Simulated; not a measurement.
# What other settings do to the phonons of SrBeBrN (built on the sites of a database entry of Sr2BrN)

Which inputs matter for the phonons of SrBeBrN (built on the sites of a database entry of Sr2BrN), and which break the run?

Calculated with an electronic-structure code; DFT PBEsol, scalar-relativistic, plane waves, PAW.

Report form: the programs' logs are mostly left out.

The structure was built from a prototype and need not be the compound's stable phase.

## (1) The structure

The structure is trigonal, space group R3m (No. 160). Conventional cell: a = 3.376 Å, b = 3.376 Å, c = 19.809 Å, α = 90.00°, β = 90.00°, γ = 120.00°. Nearest to Sr lie 3 N at 2.50 Å and 3 Be at 2.89 Å and 3 Br at 3.01 Å. Be has 3 N at 2.03 Å nearest. Nearest to Br lie 3 Be at 2.92 Å and 3 Sr at 3.01 Å. Nearest to N lie 3 Be at 2.03 Å and 3 Sr at 2.50 Å. Farther neighbours and most contacts between anions are not listed.

Coordinates:

```cif
data_structure
_symmetry_space_group_name_H-M 'R3m:H'
_symmetry_Int_Tables_number 160
_cell_length_a 3.3761
_cell_length_b 3.3761
_cell_length_c 19.8095
_cell_angle_alpha 90.000
_cell_angle_beta 90.000
_cell_angle_gamma 120.000
_cell_volume 195.54
loop_
_atom_site_label
_atom_site_type_symbol
_atom_site_symmetry_multiplicity
_atom_site_Wyckoff_symbol
_atom_site_fract_x
_atom_site_fract_y
_atom_site_fract_z
_atom_site_occupancy
Sr1 Sr 3 a 0.66667 0.33333 0.10722 1
Be1 Be 3 a 0.00000 0.00000 0.21479 1
Br1 Br 3 a 0.66667 0.33333 0.32486 1
N1 N 3 a 0.33333 0.66667 0.18646 1
```

## (2) Modes at Γ

The cell comes from relaxations at this level that are not shown. The zone centre comes first: it holds the modes that light can see, as far as symmetry allows. The response to a homogeneous field gives the Born charges and the dielectric tensor, and its change with displacement the Raman tensors.

Contents of input.yaml:

```yaml
crystal:
  lattice:
    - [1.6880408767, 0.9745891326, 6.6031550271]
    - [-1.6880408767, 0.9745891326, 6.6031550271]
    - [0.0, -1.949183431, 6.6031542647]
  atoms:
    - { symbol: Sr, position: [0.2261144298, 0.2261144298, 0.2261144298] }
    - { symbol: Be, position: [0.7852056355, 0.7852056355, 0.7852056355] }
    - { symbol: Br, position: [0.0084713739, 0.0084713739, 0.0084713739] }
    - { symbol: "N", position: [0.4802085609, 0.4802085609, 0.4802085609] }
kpoints:
  mp_grid: { grid: [9, 9, 9] }
hamiltonian:
  xc: pbesol
scf:
  occupations: { method: fixed }
output:
  eigenvalues: true
phonons:
  method: dfpt
  dielectric: true
  rigid_motions: translations
  raman: true
```

Command:

```console
$ dft run input.yaml --threads 8 --pin off --max-ram 14336MiB --backend cpu --events-out ev --progress --plain --runs-dir out
```

Elapsed: 2.1 min, on 8 threads of Arm Neoverse V2, shared host; peak memory 2.2 GiB; 16 min of CPU time.

Numbers from this step:

```
gap on the k-mesh                                       : 1.717 eV
volume per atom                                         : 16.29 Å³
sum-rule residual before enforcement                    : 4.79e-4 eV/Å²
miss of the charge sum rule                             : 0.002125 e
estimated error of the dielectric tensor                : 0.02086
estimated error of the Born charges                     : 0.01413 e
point group                                             : 3m
highest optical mode at the zone centre (no LO-TO term) : 576.5 cm⁻¹
lowest optical zone-centre mode                         : 48.82 cm⁻¹
mean high-frequency dielectric constant                 : 6.296
largest Born charge (third of the trace)                : -2.922 e
mean static dielectric constant                         : 75.51
top of the zone-centre spectrum with the field          : 653.0 cm⁻¹
```

Without the LO-TO term. Patterns of degenerate modes are one choice out of their space. Modes at Γ, with each element's share of the kinetic energy:

| mode | frequency (cm⁻¹) | symmetry | Sr % | Be % | Br % | N % |
| --- | --- | --- | --- | --- | --- | --- |
| 1 | 0.0 | acoustic | 46 | 5 | 42 | 7 |
| 2 | 0.0 | acoustic | 46 | 5 | 42 | 7 |
| 3 | 0.0 | acoustic | 46 | 5 | 42 | 7 |
| 4 | 48.8 | E | 16 | 35 | 46 | 2 |
| 5 | 48.8 | E | 16 | 35 | 46 | 2 |
| 6 | 130.4 | E | 27 | 60 | 12 | 2 |
| 7 | 130.4 | E | 27 | 60 | 12 | 2 |
| 8 | 144.8 | A1 | 37 | 6 | 56 | 1 |
| 9 | 301.4 | E | 11 | 0 | 0 | 89 |
| 10 | 301.4 | E | 11 | 0 | 0 | 89 |
| 11 | 377.4 | A1 | 15 | 19 | 1 | 66 |
| 12 | 576.5 | A1 | 2 | 71 | 1 | 26 |

Displacements in mode 5 (48.8 cm⁻¹), the largest set to 1:
```
Sr1 -0.22  0.00  0.00
Be2 -1.00 -0.02  0.00
Br3  0.38  0.01  0.00
N4  -0.19  0.00  0.00
```

Displacements in mode 12 (576.5 cm⁻¹), the largest set to 1:
```
Sr1  0.00  0.00 -0.06
Be2  0.00  0.00  1.00
Br3  0.00  0.00  0.04
N4   0.00  0.00 -0.49
```

Before it was imposed, the acoustic sum rule was missed by 4.8e-4 eV/Å² and the charge sum rule by 0.0021 e. Small misses are needed for a sound result but don't prove that mesh and cutoff are converged. The lowest optical mode is real, 48.8 cm⁻¹.

## (3) The dispersion

Stability and thermal properties need the whole zone. Linear response on a 3×3×3 q mesh gives force constants as far as a supercell of that size would, and the tensors from the zone-centre run are typed in so that the long-range dipole term is interpolated apart.

input.yaml, the sections that differ from step 2:

```yaml
phonons:
  method: dfpt
  qmesh: [3, 3, 3]
  temperatures: { t_max: 1000, t_step: 50 }
  qpath:
    path:
      - [[0.0, 0.0, 0.0], [-0.5, -0.5, -0.5], [-0.5, -0.18118947, -0.81881053]]
      - [[-0.18118947, 0.18118947, -0.5], [0.0, 0.0, -0.5], [0.0, 0.0, 0.0], [0.0, 0.34059473, -0.34059473]]
      - [[-0.34059473, 0.0, -0.65940527], [-0.5, 0.0, -0.5], [0.0, 0.0, 0.0]]
    npoints: 10
  non_analytic_term:
    high_frequency_dielectric_tensor: [[6.2042, 0.0, 0.0], [0.0, 6.2042, 0.0], [0.0, 0.0, 6.481]]
    born_effective_charges:
      - { species: Sr, tensor: [[2.2814, 0.0, 0.0], [0.0, 2.2814, 0.0], [0.0, 0.0, 2.7287]] }
      - { species: Be, tensor: [[2.14, 0.0, 0.0], [0.0, 2.14, 0.0], [0.0, 0.0, 2.0095]] }
      - { species: Br, tensor: [[-1.3147, 0.0, 0.0], [0.0, -1.3147, 0.0], [0.0, 0.0, -2.1845]] }
      - { species: "N", tensor: [[-3.1068, 0.0, 0.0], [0.0, -3.1068, 0.0], [0.0, 0.0, -2.5537]] }
    source: "zone-centre run at this cell"
# crystal, kpoints, hamiltonian, scf, output: as in step 2
```

Elapsed: 7.5 min, on 8 threads; peak memory 2.2 GiB.

This step gave:

| Quantity | Value |
| --- | --- |
| sum-rule residual before enforcement | 4.71e-4 eV/Å² |
| lowest frequency on the path | -256.2 cm⁻¹ |
| highest frequency on the path or at a solved wavevector | 654.4 cm⁻¹ |
| lowest optical zone-centre mode | 48.83 cm⁻¹ |
| lowest mode on the q mesh (acoustic modes at Γ apart) | -256.2 cm⁻¹ |

Frequencies (cm⁻¹) solved at each irreducible wavevector; negative means imaginary. Frequencies by wavevector, by row:

```csv
q in reciprocal lattice units,star,mode 1,mode 2,mode 3,mode 4,mode 10,mode 11,mode 12
0 0 0,1,0,0,0,48.8,301.4,377.4,576.5
0 0 0.3333,6,-218.4,-118.2,84,91,379.3,483,536.6
0 0.3333 0.3333,6,-219.4,-125.9,90.8,92.1,380.5,491,533.8
0 0.3333 -0.3333,6,-256.2,68.8,129.7,141.3,422.5,489.6,520.7
0.3333 0.3333 0.3333,2,-48.3,-48.3,74.6,74.6,302.5,390.6,654
0.3333 0.3333 -0.3333,6,-220.8,-126.4,94.7,96.8,381.1,480.4,533.4
```

Symmetry leaves 6 wavevectors to solve. The lowest mode among them, the acoustic zeros apart, lies at q = (0, 0.333, -0.333) and is imaginary, 256.2i cm⁻¹, so the energy falls along it.

## (4) Test: a larger cell

The change under test: a larger cell. A larger cell should soften most modes. Against the base run the input also has a 2×2×2 q mesh, its own field response in place of the typed tensors, a 10×10×10 k mesh and a cap on SCF iterations.

Contents of input.yaml:

```yaml
crystal:
  lattice:
    - [1.7893233293, 1.0330644805, 6.9993443288]
    - [-1.7893233293, 1.0330644805, 6.9993443288]
    - [0.0, -2.0661344369, 6.9993435206]
  atoms:
    - { symbol: Sr, position: [0.2261144298, 0.2261144298, 0.2261144298] }
    - { symbol: Be, position: [0.7852056355, 0.7852056355, 0.7852056355] }
    - { symbol: Br, position: [0.0084713739, 0.0084713739, 0.0084713739] }
    - { symbol: "N", position: [0.4802085609, 0.4802085609, 0.4802085609] }
kpoints:
  mp_grid: { grid: [10, 10, 10] }
hamiltonian:
  xc: pbesol
scf:
  occupations: { method: fixed }
  max_iter: 50
output:
  eigenvalues: true
phonons:
  method: dfpt
  dielectric: true
  rigid_motions: translations
  qmesh: [2, 2, 2]
  temperatures: { t_max: 1000, t_step: 50 }
  qpath:
    path:
      - [[0.0, 0.0, 0.0], [-0.5, -0.5, -0.5], [-0.5, -0.18118947, -0.81881053]]
      - [[-0.18118947, 0.18118947, -0.5], [0.0, 0.0, -0.5], [0.0, 0.0, 0.0], [0.0, 0.34059473, -0.34059473]]
      - [[-0.34059473, 0.0, -0.65940527], [-0.5, 0.0, -0.5], [0.0, 0.0, 0.0]]
    npoints: 10
```

Run time: 5.5 min. Hardware: 8 threads; peak memory 2 GiB.

The run finished. A setting was moved off its sound value on purpose, so it serves as a test and not as the result.

The fault put into the input: a cell 6 % too long on each side.

## (5) Results

| Quantity | Value |
| --- | --- |
| highest optical mode at the zone centre (no LO-TO term), base | 577 cm⁻¹ |
| lowest optical zone-centre mode, base | 48.8 cm⁻¹ |

**Reading.** With a larger cell the modes at Γ move by up to 267.2 cm⁻¹, and the result is not to be trusted. The base run itself has imaginary modes: it ran to its end, but the structure is not a minimum. The program warns that the interpolation holds no quadrupole term, so branches close to Γ can be off in this crystal. The starting cell was built on a prototype and not taken from a measurement, so the phase need not exist. These are harmonic frequencies at zero temperature: anharmonic shifts, linewidths and thermal expansion are left out.

[Logs are printed without paths, hosts, clocks, repeated set-up lines and the standing remarks that a program may print on its own settings, such as how far it seeks lower states.]

[Hosts, paths, dates, database ids (printed as entryN), source tags and the programs' standing remarks are cut or masked in the printed files.]
